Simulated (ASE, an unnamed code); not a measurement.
# How settings change the result for SiC(110)/SiO2(011) interface (118 atoms), part 2 of 3

Aim: see how far forces and energy of SiC(110)/SiO2(011) interface (118 atoms) move when the settings change, and what each change costs. A setting counts as converged where the r.m.s. difference of forces stays under 1 % of the r.m.s. force.

unnamed code; Kohn-Sham DFT, PBE, PAW (set soft_2), plane waves.

The cell: 50 Si, 32 C and 36 O. The host structure and its lattice constant were typed by rule, without a check against the phase diagram.

So far. Step 3 (Functional revPBE): Forces differ from the reference by 51 meV/Å r.m.s., 4.0 % of their size. Step 4 (Dispersion D3(BJ)+ATM): Forces differ from the reference by 31 meV/Å r.m.s., 2.4 % of their size.

### Step 5. Cutoff 200 eV

A lower cutoff means fewer plane waves; the question is what that does to the forces. It goes from 420 to 200 eV.

This step: Kohn-Sham DFT, PBE, PAW (set soft_2), plane waves (unnamed code).

File input.yaml:

```yaml
crystal:
  lattice:
    - [7.309, 0.0, 0.0]
    - [-2.34851, 13.88996, 0.0]
    - [0.0, 0.0, 23.90319]
  atoms:
    [... the 118 atom lines of step 2 ...]
kpoints:
  mp_grid: { grid: [2, 1, 1] }
hamiltonian:
  xc: pbe
scf:
  occupations: { method: gaussian, width: 0.025 }
output:
  forces: true
  populations: true
  dos:
    method: { smearing: { sigma: 0.1 } }
    de: 0.1
    projected:
      site_lists:
        C: [C]
        O: [O]
        Si: [Si]
        SiC: [0, 1, 2, 3, 4, 5, 6, 7, 8, 9, 10, 11, 12, 13, 14, 15, 16, 17, 18, 19, 20, 21, 22, 23, 24, 25, 26, 27, 28, 29, 30, 31, 32, 33, 34, 35, 36, 37, 38, 39, 40, 41, 42, 43, 44, 45, 46, 47, 48, 49, 50, 51, 52, 53, 54, 55, 56, 57, 58, 59, 60, 61, 62, 63]
        SiO2: [64, 65, 66, 67, 68, 69, 70, 71, 72, 73, 74, 75, 76, 77, 78, 79, 80, 81, 82, 83, 84, 85, 86, 87, 88, 89, 90, 91, 92, 93, 94, 95, 96, 97, 98, 99, 100, 101, 102, 103, 104, 105, 106, 107, 108, 109, 110, 111, 112, 113, 114, 115, 116, 117]
  eigenvalues: true
basis:
  ecutwfc: "200 eV"
```

Command:

```sh
$ dft run input.yaml --threads 8 --pin off --max-ram 15872MiB --backend cpu --events-out ev --progress --plain --runs-dir out
```

Numbers of over 12 decimals in the logs are rounded to 6 here.

Output:

```text
Warning: basis.ecutwfc = 200 eV is below the records' recommended 420 eV, and the density's cutoff is lower with it unless basis.ecutrho_ratio is high enough to keep the records' density cutoff: compare with a run at a higher cutoff
[...]
Crystal: 118 atoms, lattice volume = 2426.693 Å³
Basis set: ecut = 200 eV, 15627 PW (Γ), exchange–correlation on 72×144×240 points (8 copies of the dense FFT grid, shifted against one another)
Bands: 390, of which v1, the nominal top of the filled ones, is band 272 counted from 1 (271 counted from 0)
Symmetry: 1 space group operations
[...]
k-points: 2
[...]
SCF iter   1: F=—  HF=-59969.226868 eV  |F-HF|=—  |Δ(HF+E_count)|=         —  Δρ=8.03e-2  dr2=1.04e2  ethr=1.77e-3  ⟨swp⟩=8.0  Hψ=3597  notcnv=0  defer=197
[...]
SCF iter  41: F=-59947.686094 eV  HF=-59947.686094 eV  |F-HF|=8.16e-9  |Δ(HF+E_count)|=   2.15e-9  Δρ=5.96e-7  dr2=1.65e-8  ethr=1.84e-11  ⟨swp⟩=2.0  Hψ=1825  notcnv=0
SCF 1 converged in 41 iterations: F = -59947.686094 eV  dr2 = 1.65e-8
[...]
SCF converged after 41 iterations
Free energy (F): -59947.686094 eV
[...]
Internal energy: -59947.680986 eV  (E = F + TS)
E sigma→0 (E₀):  -59947.683540 eV
Entropy (-TS):   -0.005108 eV (-0.043 meV/atom)
Fermi energy:    1.786976 eV
[...]
--- Forces (eV/Å), atoms counted from 1 ---
  atom   1  Si    -1.34736434     2.36683002     0.43326337
  atom   2  C      0.35658928    -1.02303369    -1.46423205
  atom   3  Si     0.86090645     0.36690106    -0.35308388
  atom   4  C      0.94646386    -0.20403485     0.30649760
  atom   5  Si     0.85861014    -0.68243764     1.54748006
  atom   6  C     -1.53418387    -0.38868867     0.42982228
  atom   7  Si     0.20827011    -1.12595843    -0.25140960
  atom   8  C     -1.35433592    -0.72665069    -1.88864323
  atom   9  Si    -0.86167980     2.31531202     0.98842317
  atom  10  C     -0.55296145     0.21897760    -0.25274641
  atom  11  Si     1.05329349    -1.77907101    -1.81970536
  atom  12  C     -0.23148221    -1.26078048    -0.31238862
  atom  13  Si     0.62774078    -0.14824452     0.84982960
  atom  14  C      0.65757814    -0.35396542     0.05931177
[...]
atom 117  O      0.03693916     0.75746925    -2.21365593
  atom 118  O     -0.04154988    -0.34340593     0.24782723
  max |Σ_I F_I| component: 3.44e-3 eV/Å
--- Band table (eV) ---
[...]
--- Löwdin populations: 118 sites ---
  site symbol       q [e]
     0     Si      2.9834
     1      C      4.9314
     2     Si      2.9143
[...]
117      O      6.8349
  spilling = 0.012045 (of n_electrons = 544.000000)
```

It took 33 s on 8 threads of Arm Neoverse V2, shared host; peak memory 3.5 GiB; 4.2 min of CPU time.

The program notes that the cutoff lies under the one recommended for these potentials.

Forces differ from the reference by 276 meV/Å r.m.s., 21 % of their size, far over a tolerance of 1 %; the energy by +2511 meV/atom. The setting is coarser than the default on purpose.

### Step 6. Functional BLYP

BLYP pairs Becke exchange with LYP correlation, a common choice for molecules and liquids; it tends to underbind solids.

This step: Kohn-Sham DFT, BLYP, PAW (set soft_2), plane waves (unnamed code).

input.yaml, as its differences from that of step 5:

```diff
@@ -10,3 +10,3 @@
 hamiltonian:
-  xc: pbe
+  xc: blyp
 scf:
@@ -15,5 +15,5 @@
   forces: true
-  populations: true
+  populations: intrinsic
   dos:
-    method: { smearing: { sigma: 0.1 } }
+    method: { smearing: { sigma: 0.08 } }
     de: 0.1
@@ -27,3 +27 @@
   eigenvalues: true
-basis:
-  ecutwfc: "200 eV"
```

Output:

```text
[...]
Crystal: 118 atoms, lattice volume = 2426.693 Å³
Basis set: ecut = 420 eV, 47489 PW (Γ), exchange–correlation on 100×192×320 points (8 copies of the dense FFT grid, shifted against one another)
Bands: 390, of which v1, the nominal top of the filled ones, is band 272 counted from 1 (271 counted from 0)
Symmetry: 1 space group operations
[...]
k-points: 2
[...]
SCF iter   1: F=—  HF=-60528.590091 eV  |F-HF|=—  |Δ(HF+E_count)|=         —  Δρ=2.59e-2  dr2=1.28e2  ethr=1.77e-3  ⟨swp⟩=7.0  Hψ=3613  notcnv=0  defer=203
[...]
SCF iter  19: F=—  HF=-60524.642951 eV  |F-HF|=—  |Δ(HF+E_count)|=   4.88e-7  Δρ=2.27e-6  dr2=1.73e-7  ethr=9.76e-11  ⟨swp⟩=2.0  Hψ=1101  notcnv=0  defer=218
SCF iter  20: F=-60524.642951 eV  HF=-60524.642951 eV  |F-HF|=8.97e-8  |Δ(HF+E_count)|=   3.68e-7  Δρ=1.15e-6  dr2=5.22e-8  ethr=1.84e-11  ⟨swp⟩=30.5  Hψ=5994  notcnv=0
SCF 1 converged in 20 iterations: F = -60524.642951 eV  dr2 = 5.22e-8
[...]
SCF converged after 20 iterations
Free energy (F): -60524.642951 eV
[...]
Internal energy: -60524.632662 eV  (E = F + TS)
E sigma→0 (E₀):  -60524.637807 eV
Entropy (-TS):   -0.010289 eV (-0.087 meV/atom)
Fermi energy:    2.045374 eV
[...]
Σ components = -60524.642951   (vs F -60524.642951, Δ=0.00e0)
--- Forces (eV/Å), atoms counted from 1 ---
  atom   1  Si    -1.58181684     2.62150414     0.50354412
  atom   2  C      0.62753376    -1.44847888    -1.01340402
  atom   3  Si     0.79237913     0.46293220    -0.52202653
  atom   4  C      0.92357831    -0.30468628     0.30841625
[...]
atom 118  O      0.57170612    -0.03418511     0.16909167
  max |Σ_I F_I| component: 2.10e-4 eV/Å
--- Band table (eV) ---
[...]
--- intrinsic populations: 118 sites ---
  site symbol       q [e]
     0     Si      2.9991
     1      C      5.0442
     2     Si      2.9064
[...]
117      O      6.8907
  spilling = 0.000000 (of n_electrons = 544.000000)
```

It took 58 s on 8 threads; peak memory 9.1 GiB.

Forces differ from the reference by 101 meV/Å r.m.s., 7.8 % of their size.

### Step 7. Other settings

The meta-GGA r2SCAN uses the kinetic energy density as well as the density and its gradient. Changed here: basis.xc_grid = 4, hamiltonian.xc = "r2scan" and kpoints.mp_grid.grid = [1, 1, 1].

This step: Kohn-Sham DFT, r2SCAN, PAW (set soft_2), plane waves (unnamed code).

input.yaml, as its differences from that of step 6:

```diff
@@ -8,5 +8,5 @@
 kpoints:
-  mp_grid: { grid: [2, 1, 1] }
+  mp_grid: { grid: [1, 1, 1] }
 hamiltonian:
-  xc: blyp
+  xc: r2scan
 scf:
@@ -27 +27,3 @@
   eigenvalues: true
+basis:
+  xc_grid: 4
```

Output:

```text
[...]
Crystal: 118 atoms, lattice volume = 2426.693 Å³
Basis set: ecut = 500 eV, 61635 PW (Γ), exchange–correlation on 216×432×720 points (64 copies of the dense FFT grid, shifted against one another)
Bands: 390, of which v1, the nominal top of the filled ones, is band 272 counted from 1 (271 counted from 0)
Symmetry: 1 space group operations
[...]
k-points: 1
[...]
SCF iter   1: F=—  HF=-60477.424498 eV  |F-HF|=—  |Δ(HF+E_count)|=         —  Δρ=1.83e-2  dr2=6.24e1  dr2_τ=1.06e1  ethr=1.77e-3  ⟨swp⟩=7.0  Hψ=1842  notcnv=0  defer=102
[...]
SCF iter  27: F=-60477.921602 eV  HF=-60477.921602 eV  |F-HF|=3.11e-8  |Δ(HF+E_count)|=   1.11e-8  Δρ=1.24e-6  dr2=7.80e-8  dr2_τ=2.08e-9  ethr=1.84e-11  ⟨swp⟩=23.0  Hψ=3293  notcnv=0
SCF 1 converged in 27 iterations: F = -60477.921602 eV  dr2 = 7.80e-8
[...]
SCF converged after 27 iterations
Free energy (F): -60477.921602 eV
[...]
Internal energy: -60477.902826 eV  (E = F + TS)
E sigma→0 (E₀):  -60477.912214 eV
Entropy (-TS):   -0.018775 eV (-0.159 meV/atom)
Fermi energy:    1.698173 eV
[...]
--- Forces (eV/Å), atoms counted from 1 ---
  atom   1  Si    -1.75995501     2.96921428     1.33914267
  atom   2  C      0.56679844    -1.79786137    -1.17460574
  atom   3  Si     1.13164278     0.28843206    -0.33402166
  atom   4  C      0.84496736    -0.21300484     0.33046011
  atom   5  Si     0.80621176    -0.56790375     1.47790399
  atom   6  C     -1.54124772    -0.44582001     0.23656353
  atom   7  Si     0.04446560    -0.98531410    -0.25973571
  atom   8  C     -1.16447542    -1.16192731    -2.37546253
  atom   9  Si    -1.20812190     3.09058334     1.86278552
  atom  10  C     -0.27872440    -0.57614541    -0.07313183
  atom  11  Si     0.97474841    -1.69736990    -1.80504557
  atom  12  C     -0.16471972    -1.40976515    -0.27135588
  atom  13  Si     0.51694679     0.00341341     0.75517911
  atom  14  C      0.51669706    -0.45557358     0.27090128
[...]
atom 117  O     -0.01236605     0.25284470    -2.52772296
  atom 118  O      0.45889314     0.13336972    -0.15297722
  max |Σ_I F_I| component: 1.76e-4 eV/Å
--- Band table (eV) ---
[...]
--- intrinsic populations: 118 sites ---
  site symbol       q [e]
     0     Si      2.9403
     1      C      5.0945
     2     Si      2.8885
[...]
117      O      6.9155
  spilling = 0.000000 (of n_electrons = 544.000000)
```

Elapsed: 76 s, on 8 threads; peak memory 6.4 GiB.

Forces differ from the reference by 217 meV/Å r.m.s., 17 % of their size. Model and k-mesh changed together, so the shift can't be put down to either. The model changes along with numerical settings, so these numbers mix the two.

### Step 8. All settings compared

Each row is set against the plane-wave reference (Kohn-Sham DFT, PBE, PAW (set soft_2), plane waves; r.m.s. force component 1.29 eV/Å). Energies are set beside the reference only for runs with its functional, potentials and electron count. Times are for 8 threads of Arm Neoverse V2, shared host. The reference's time includes grids, which some other runs skip.

| run | Δ force, r.m.s. (meV/Å) | share of r.m.s. force (%) | Δ energy (meV/atom) | cycles | time | host memory (GiB) |
| --- | --- | --- | --- | --- | --- | --- |
| reference | - | - | - | 20 | 60 s | 9.1 |
| functional revPBE | 51.0 | 3.97 | - | 20 | 58 s | 9.1 |
| dispersion D3(BJ)+ATM | 31.3 | 2.43 | - | 20 | 57 s | 9.1 |
| cutoff 200 eV | 276 | 21.4 | 2511 | 41 | 33 s | 3.5 |
| functional BLYP | 101 | 7.85 | - | 20 | 58 s | 9.1 |
| basis.xc_grid = 4, hamiltonian.xc = "r2scan" and kpoints.mp_grid.grid = [1, 1, 1] | 217 | 16.9 | - | 27 | 76 s | 6.4 |

### Step 9. The reference in detail

The comparisons rest on this run, so its electronic structure is set out here.

Neighbours are counted within 2.51 Å (Si-Si), 1.98 Å (Si-O), 2.28 Å (Si-C), 1.73 Å (O-C).

Length of the force by element and coordination:

| element | coordination | atoms | mean length of the force (eV/Å) | spread | least | most |
| --- | --- | --- | --- | --- | --- | --- |
| C | all | 32 | 1.40 | 0.659 | 0.324 | 3.04 |
| C | 3 | 13 | 1.48 | 0.594 | 0.324 | 2.66 |
| C | 4 | 19 | 1.35 | 0.696 | 0.524 | 3.04 |
| O | all | 36 | 1.74 | 0.937 | 0.159 | 3.65 |
| O | 1 | 3 | 0.715 | 0.238 | 0.483 | 1.04 |
| O | 2 | 32 | 1.78 | 0.878 | 0.159 | 3.65 |
| O | 3 | 1 | 3.64 | 0 | 3.64 | 3.64 |
| Si | all | 50 | 2.46 | 1.15 | 0.375 | 6.02 |
| Si | 3 | 17 | 2.84 | 0.609 | 1.50 | 3.91 |
| Si | 4 | 33 | 2.26 | 1.30 | 0.375 | 6.02 |

Löwdin charges by element and coordination (they lack the spilled electrons, 0.062 e an atom on average):

| element | coordination | atoms | mean charge (e) | spread | least | most |
| --- | --- | --- | --- | --- | --- | --- |
| C | all | 32 | -0.928 | 0.0879 | -1.01 | -0.559 |
| C | 3 | 13 | -0.907 | 0.0352 | -0.944 | -0.808 |
| C | 4 | 19 | -0.943 | 0.108 | -1.01 | -0.559 |
| O | all | 36 | -0.755 | 0.0477 | -0.799 | -0.544 |
| O | 1 | 3 | -0.773 | 0.0037 | -0.778 | -0.769 |
| O | 2 | 32 | -0.758 | 0.0418 | -0.799 | -0.544 |
| O | 3 | 1 | -0.598 | 0 | -0.598 | -0.598 |
| Si | all | 50 | 1.28 | 0.326 | 0.782 | 1.81 |
| Si | 3 | 17 | 1.14 | 0.260 | 0.841 | 1.65 |
| Si | 4 | 33 | 1.36 | 0.333 | 0.782 | 1.81 |

By region:

| region | atoms | mean length of the force (eV/Å) |
| --- | --- | --- |
| SiC | 64 | 1.74 |
| SiO2 | 54 | 2.21 |

Density of states as counts of states in windows of 1 eV (from the Fermi level), total and the larger projections:

| from (eV) | to (eV) | total | SiC | SiO2 | O p | Si p | C p | Si s |
| --- | --- | --- | --- | --- | --- | --- | --- | --- |
| -14 | -13 | 15.6 | 14.3 | 1.3 | 0.8 | 3.9 | 1.1 | 3.7 |
| -13 | -12 | 19.6 | 16.5 | 3.0 | 2.0 | 4.7 | 1.2 | 3.9 |
| -12 | -11 | 22.3 | 14.6 | 7.5 | 5.1 | 4.7 | 0.9 | 3.7 |
| -11 | -10 | 15.6 | 6.4 | 9.1 | 6.4 | 2.8 | 0.5 | 2.1 |
| -10 | -9 | 16.9 | 3.0 | 13.8 | 10.4 | 2.7 | 1.2 | 1.7 |
| -9 | -8 | 32.7 | 14.0 | 18.3 | 14.4 | 6.2 | 6.7 | 4.0 |
| -8 | -7 | 35.4 | 18.6 | 16.5 | 13.3 | 6.2 | 8.8 | 4.8 |
| -7 | -6 | 35.9 | 16.8 | 18.6 | 16.2 | 5.7 | 8.3 | 2.7 |
| -6 | -5 | 51.9 | 18.9 | 32.2 | 28.7 | 8.2 | 10.3 | 1.6 |
| -5 | -4 | 59.7 | 22.9 | 35.9 | 33.5 | 8.1 | 13.4 | 1.8 |
| -4 | -3 | 59.6 | 32.1 | 26.7 | 25.5 | 10.6 | 20.2 | 1.3 |
| -3 | -2 | 36.3 | 26.0 | 9.7 | 9.2 | 6.7 | 18.4 | 0.7 |
| -2 | -1 | 20.4 | 12.7 | 7.2 | 6.1 | 3.1 | 9.5 | 0.6 |
| -1 | 0 | 40.2 | 24.7 | 14.3 | 11.8 | 6.0 | 17.8 | 1.5 |
| 0 | 1 | 25.5 | 18.3 | 6.5 | 2.7 | 11.2 | 5.9 | 3.9 |
| 1 | 2 | 9.6 | 7.8 | 1.2 | 0.3 | 4.0 | 2.8 | 1.2 |
| 2 | 3 | 7.8 | 5.5 | 1.4 | 0.4 | 3.2 | 1.2 | 0.9 |
| 3 | 4 | 16.0 | 10.9 | 1.9 | 0.4 | 6.7 | 2.3 | 1.2 |
| 4 | 5 | 23.0 | 13.0 | 4.4 | 0.6 | 8.8 | 3.4 | 2.3 |

The curve was stored every 0.10 eV, coarse against its broadening of 0.08 eV, so these counts are rough.

Between -24 and -14 eV lie 83 more states.

The levels nearest the highest filled one (over half full), pooled over k-points and spins:

| level less the highest filled one (eV) | occupation |
| --- | --- |
| -0.115 | 2 |
| -0.109 | 2 |
| -0.0964 | 2 |
| -0.0834 | 2 |
| -0.0378 | 2.00 |
| 0 | 1.69 |
| 0.0375 | 0.267 |
| 0.0543 | 0.039 |
| 0.0642 | 0.009 |
| 0.148 | 0 |
| 0.161 | 0 |
| 0.167 | 0 |

Planar average of the electrostatic potential energy along the normal, with the Fermi level as zero, after a running mean with a triangular window 4 Å wide at its base:

| height (Å) | potential energy (eV) |
| --- | --- |
| 0.0 | 5.64 |
| 0.7 | 5.51 |
| 1.3 | 5.41 |
| 2.1 | 5.28 |
| 2.7 | 5.16 |
| 3.4 | 4.77 |
| 4.0 | 3.59 |
| 4.8 | 0.47 |
| 5.4 | -2.72 |
| 6.1 | -6.53 |
| 6.7 | -7.82 |
| 7.5 | -8.80 |
| 8.2 | -8.54 |
| 8.8 | -8.75 |
| 9.6 | -8.56 |
| 10.2 | -7.97 |
| 10.9 | -6.75 |
| 11.5 | -5.51 |
| 12.3 | -5.45 |
| 12.8 | -5.74 |
| 13.6 | -5.25 |
| 14.2 | -3.56 |
| 14.9 | -2.26 |
| 15.5 | -2.75 |
| 16.3 | -4.23 |
| 17.0 | -3.42 |
| 17.6 | -0.81 |
| 18.4 | 2.93 |
| 19.0 | 5.01 |
| 19.7 | 6.01 |
| 20.3 | 6.18 |
| 21.1 | 6.10 |
| 21.7 | 6.01 |
| 22.4 | 5.89 |
| 23.0 | 5.79 |
| 23.8 | 5.66 |

Electrostatic potential energy in the cb plane at fractional x = 0.232, with atoms of Si and C and O within 0.2 Å of it. With pseudopotentials it is smooth inside the atoms' cores, unlike the true potential.

Ten even steps from '0' (-46 eV) to '9' (7 eV), each cell a mean:
```
99999999999875578998875678999999999999888999
99999999999852257998742368999999999997579999
99999999999876578999865678999999999998899999
99999999999998889889988899999899999988899999
99999998766889987656899999987668999988778999
99999985100479984001589999985346899997203899
99999985100477775101588899987678999998425899
99999998766875578767875689999999999999999999
99999999999887788999876789999999999999999999
99999999999741258998731258999999999999999999
99999999877720037777610037899999999998768999
99999998401665576102764578999999999997202899
99999998512789887314888899999999999998546999
99999998877899998777899999999999999999999999
99999988656789887556889999999999999999999999
99999998767874478767863589998766789999999999
99999999888851158889830179987300364358999646
99999999999987789999986789986100163247777202
99999999999998889999988889987544688876346767
99999999988988889888988889985358899987567999
99999999867899998777899998865578999972138999
99999999877899998778899998400158999972037999
99999999988999999888999997400048999998777789
99999999999998889999998998755689999999877889
```
Columns run along c (16.0 Å, from fractional 0.11 to 0.78 of the cell; values clipped at the 3rd and 97th percentile), rows up along b (14.1 Å). Atoms in or near the plane, at fractional coordinates: Si at (0.25, 0.75), Si at (0.38, 0.75), C at (0.25, 0.50), C at (0.38, 0.50), Si at (0.53, 0.07), O at (0.69, 0.12), O at (0.70, 0.75), Si at (0.57, 0.28), O at (0.75, 0.27), O at (0.70, 0.51).

(Part 2 of 3 ends here.)

[Logs are printed without paths, hosts, clocks, repeated set-up lines and the standing remarks that a program may print on its own settings, such as how far it seeks lower states.]

[Hosts, paths, dates, database ids (printed as entryN), source tags and the programs' standing remarks are cut or masked in the printed files.]
